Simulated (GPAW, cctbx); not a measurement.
# How far are the atoms of Ga2Re from free atoms?

Question: by how much does bonding change the X-ray structure factors of Ga2Re, how firmly does DFT give the change, and what does a routine refinement make of it?

The start was made by putting kin elements into a known structure type; the compound need not exist, or be stable, in this form. All numbers below are calculated.

## 1. Find the equilibrium geometry

The density hangs on the geometry, so cell and atoms are relaxed first, with the symmetry held. The cutoff is set higher than for the density because stress converges slowly with plane waves.

Settings: GPAW 26.7.0, PBE, 570 eV, 6×6×2 k-points (along the axes of the calculation cell), Fermi–Dirac width 0.1 eV, BFGS to 0.03 eV/Å.

```text
cell
1.0
     3.588000000    0.000000000    0.000000000
    -1.794000000    3.107299149    0.000000000
     0.000000000    0.000000000    9.088000000
Re Ga
2 4
Direct
0.666666667 0.333333333 0.750000000
0.333333333 0.666666667 0.250000000
0.666666667 0.333333333 0.457400000
0.333333333 0.666666667 0.957400000
0.666666667 0.333333333 0.042600000
0.333333333 0.666666667 0.542600000
```

```console
$ OMP_NUM_THREADS=1 mpirun -n 4 gpaw python run.py > gpaw.log
```

```text
BFGS:    0      -29.450266        4.539032
BFGS:    1      -30.594915        3.797402
BFGS:    2      -32.318001        1.696218
BFGS:    3      -32.700964        0.251508
...
BFGS:   12      -32.742824        0.099137
BFGS:   13      -32.744215        0.031986
BFGS:   14      -32.744341        0.005015
cell  3.5364 3.5364 9.2091  90.00 90.00 120.00
volume 99.738 A^3, largest force 0.005 eV/A, largest stress 0.03 GPa
```

After 14 steps the volume has changed by -1.6 % and the energy by -3.294 eV; the largest stress left is 0.03 GPa. It took 89 s on 4 cores of Intel(R) Xeon(R) Platinum 8488C (Sapphire Rapids) (shared host), peak memory 1.1 GiB.

Relaxed structure: P6_3/mmc (no. 194), a = 3.5364 Å, b = 3.5364 Å, c = 9.2091 Å, α = 90.00°, β = 90.00°, γ = 120.00°.

```
atom  mult.    x    y       z
 Re1      2  2/3  1/3     3/4
 Ga1      4  2/3  1/3  0.4202
```

## 2. Density and charge transfer

X-rays see the whole electron density, so the PAW density is rebuilt with its core regions. Subtracting spherical free atoms from the same code cancels the cores and leaves the deformation density Δρ, the part due to bonding.

Settings: PBE, 450 eV, 8×8×3 k-points (along the axes of the calculation cell), Fermi–Dirac width 0.1 eV; primitive cell of 6 atoms.

```console
$ OMP_NUM_THREADS=1 mpirun -n 4 gpaw python run.py > gpaw.log
```

```text
|iter:   1|       0s |  -32.835452 | -0.03 |       |
|iter:   2|       0s |  -32.813670 | -1.90 | -1.15 |
|iter:   3|       1s |  -32.988171 | -1.26 | -1.18 |
...
|iter:  10|       6s |  -32.678205c| -6.62 | -4.32c|
|iter:  11|       6s |  -32.678206c| -7.29 | -5.06c|
|iter:  12|       7s |  -32.678206c| -7.57c| -5.02c|
```

```text
grid (36, 36, 96)  electrons 274.000  moved by bonding 1.289 e
deformation density beyond 0.5 A of the nuclei: max 0.098, min -0.238 e/A^3
atom        x       y       z   Voronoi charge  moment
Re1    0.6667  0.3333  0.7500     -0.013       0.00
Re2    0.3333  0.6667  0.2500     -0.013       0.00
Ga3    0.6667  0.3333  0.4201      0.006       0.00
Ga4    0.3333  0.6667  0.9201      0.006       0.00
Ga5    0.6667  0.3333  0.0799      0.006       0.00
Ga6    0.3333  0.6667  0.5799      0.006       0.00
mean inner potential of superposed free atoms 25.195 V
total magnetic moment 0.000 muB
```

Deformation density in a plane through the shortest contact of the Ga atom at the origin, in 0.01 e/Å³ (clipped at ±99); x from -1.6 to 4.1 Å, y from 2.4 down to -2.4 Å:

```text
 -2   2  -3  -5   .   .  -6   0   1   1   1   1   0  -2  -3   0
  0   2  -1  -6  -5  -6  -4   0   1   0   0   1   0  -4  -4   6
  1   2   1  -1  -2  -1   1   1   1   0   1   1   1  -2  -7   0
  1   2   2   2   2   2   2   2   1   1   1   1   3   2  -4  -7
  0   1   0  -2  -4  -4  -1   2   2  -1  -3  -3   0   3   2  -2
  0   1  -2  -6   .  -5  -5   1   1  -4  -5   .  -6   0   3   1
  1   1  -3  -3   .   .  -6   1   1  -6   .   .  -3  -3   1   1
  1   3   0  -6   .  -5  -4   1   1  -5  -5   .  -6  -2   1   0
 -2   2   3   0  -3  -3  -1   2   2  -1  -4  -4  -2   0   1   0
 -7  -4   2   3   1   1   1   1   2   2   2   2   2   2   2   1
  0  -7  -2   1   1   1   0   1   1   1  -1  -2  -1   1   2   1
  6  -4  -4   0   1   0   0   1   0  -4  -6  -5  -6  -1   2   0
  0  -3  -2   0   1   1   1   1   0  -6   .   .  -5  -3   2  -2
```

Atoms in or within 0.15 Å of the plane: Ga (0.0, 0.0), Ga (2.5, 0.0) Å. Dots mark points within about 0.45 Å of a nucleus; large values next to them are atomic features.

Hardly any net charge crosses the Voronoi midplanes, which need not mean no transfer: free-atom tails already reach into the neighbours' cells. Along the shortest contact from the Ga atom at the map's origin, Ga–Ga at 2.52 Å, Δρ is +0.02 e/Å³ at the midpoint: little piles up between the atoms, as is usual in a metallic crystal, which this run finds. At the midpoints of other shortest contacts it is +0.07 (Re–Ga, 2.57 Å) e/Å³. Point values carry grid noise of about 0.01 e/Å³. The run needed 12 iterations, 15 s.

## 3. From the density to structure factors

The Fourier components of Δρ, added to those of the free atoms, give the static X-ray structure factors; the Mott–Bethe relation turns them into the Fourier components V of the potential that fast electrons feel.

```text
static structure factors of the conventional cell: F in electrons, V (Mott-Bethe) in volts
   h  k  l      d  |F| table  |F| free   |F| DFT   change   |V| free  |V| DFT  change %
   0  0  2  4.6046    79.475    79.401    79.607    0.207     3.858    3.657     -5.2
   1  0  0  3.0626   118.630   118.638   118.801    0.162     7.915    7.845     -0.9
   1  0  1  2.9061    70.107    70.047    70.106    0.059     3.187    3.164     -0.7
   1  0  2  2.5501    36.687    36.664    36.598   -0.066     1.499    1.519      1.3
   0  0  4  2.3023    83.086    83.033    82.389   -0.644     3.555    3.712      4.4
   1  0  3  2.1681   188.334   187.958   187.489   -0.469    10.607   10.708      1.0
   1  0  4  1.8403    39.278    39.251    39.176   -0.075     1.488    1.500      0.8
   1  1  0  1.7682   203.265   202.604   202.467   -0.137    10.258   10.278      0.2
   1  1  2  1.6507    66.231    66.235    66.254    0.019     2.144    2.142     -0.1
   1  0  5  1.5784    52.683    52.712    52.744    0.032     1.564    1.560     -0.2
   0  0  6  1.5349   191.025   190.408   190.120   -0.288     8.934    8.965      0.3
   2  0  0  1.5313    95.769    95.459    95.210   -0.249     4.476    4.503      0.6
   2  0  1  1.5106    59.865    59.863    59.896    0.034     1.929    1.925     -0.2
   2  0  2  1.4531    31.858    31.873    31.858   -0.016     0.952    0.953      0.2
```

The largest X-ray change is -0.64 e on 004, 0.8 % of |F|. For electrons V goes as (Z − F)/g², so a change of F counts against Z − F, which is small at low angle and wherever the atoms' terms cancel: |V| of 002 moves by -5.2 % (3.86 to 3.66 V) against +0.3 % in |F|. The last three rows still change by up to 0.25 e; the table stops while the angles are still low. The tabulated Hartree–Fock atoms differ from the free DFT atoms by up to 0.66 e, so the choice of reference atom matters too.

## 4. Which functional?

The same geometry is run with other functionals, to see whether the bonding signal is larger than the spread between approximations. Free atoms are LDA for LDA and PBE otherwise; meta-GGAs and hybrids keep PBE cores. Any other changed setting is in the row's label.

```
   run  ΔF 004 (e)  ΔF 103 (e)  ΔF 006 (e)  q(Re) (e)  moved (e)  time
   PBE      -0.644      -0.469      -0.288     -0.013      1.289  15 s
   LDA      -0.633      -0.445      -0.302     -0.014      1.239  14 s
r2SCAN      -0.663      -0.466      -0.319     -0.013      1.381  28 s
```

At the base's settings ΔF(004) spans -0.663 to -0.633 e, a spread of 5 % of the PBE value; over the three listed reflections the spread is at most 11 %, so sign and size hold across the functionals. Times are from shared hosts.

## 5. Refining ordinary atoms against data with bonding

Routine crystallography fits spherical atoms. To see the bias, intensities are simulated from tabulated atoms plus the DFT change ΔF, so that bonding alone can misfit (4238 reflections of the full sphere, merged to the counts below, to 0.45 Å, 0.5 % proportional noise plus counting noise, assumed isotropic U as listed, Δρ smeared by the mean U) and refined with cctbx over different ranges.

```csv
range,data,R1,GooF,U Re1 (true 0.0055),U Ga1 (true 0.0077),largest shift (Å),"Δρ max, min (e/Å³)"
all data,256,0.0024,0.98,0.0055,0.0077,0.0000,"0.29, -0.39"
"low resolution, d > 0.84",50,0.0020,1.10,0.0055,0.0076,0.0001,"0.12, -0.13"
"high order, d < 0.75",189,0.0028,0.95,0.0055,0.0077,0.0000,"0.27, -0.41"
"occupancies free, d > 0.7",80,0.0019,1.02,0.0055,0.0077,0.0000,"0.18, -0.14"
```

With all data GooF is 0.98, so at this noise the bonding hardly shows; the top residual peak, near noise level, lies 1.39 Å from Ga and 1.65 Å from Re, between them. No U is off by more than 3 s.u. at low resolution. With Re1 held at 1 and the scale free, the other occupancies refine to Ga1 1.000(0.001), within three s.u. of full.

## 6. Answer

Bonding moves 1.29 e in the primitive cell of Ga2Re and changes the structure factors of the conventional cell in the table above by at most 0.64 e (004, 0.8 %). The shortest bond, Ga–Ga, has Δρ = +0.02 e/Å³ at its midpoint, with no localised bond charge. At the base's settings ΔF(004) spans -0.663 to -0.633 e, a spread of 5 % of the PBE value; over the three listed reflections the spread is at most 11 %, so sign and size hold across the functionals. With all data GooF is 0.98, so at this noise the bonding hardly shows. Limits: static density, frozen cores, no spin–orbit coupling.

[Outputs are excerpts: Python notices, other lines and further rows are left out; steps that failed or that the build refused (PBEsol, TPSS) are not shown.]

[Logs are printed without paths, hosts, clocks, repeated set-up lines and the standing remarks that a program may print on its own settings, such as how far it seeks lower states.]
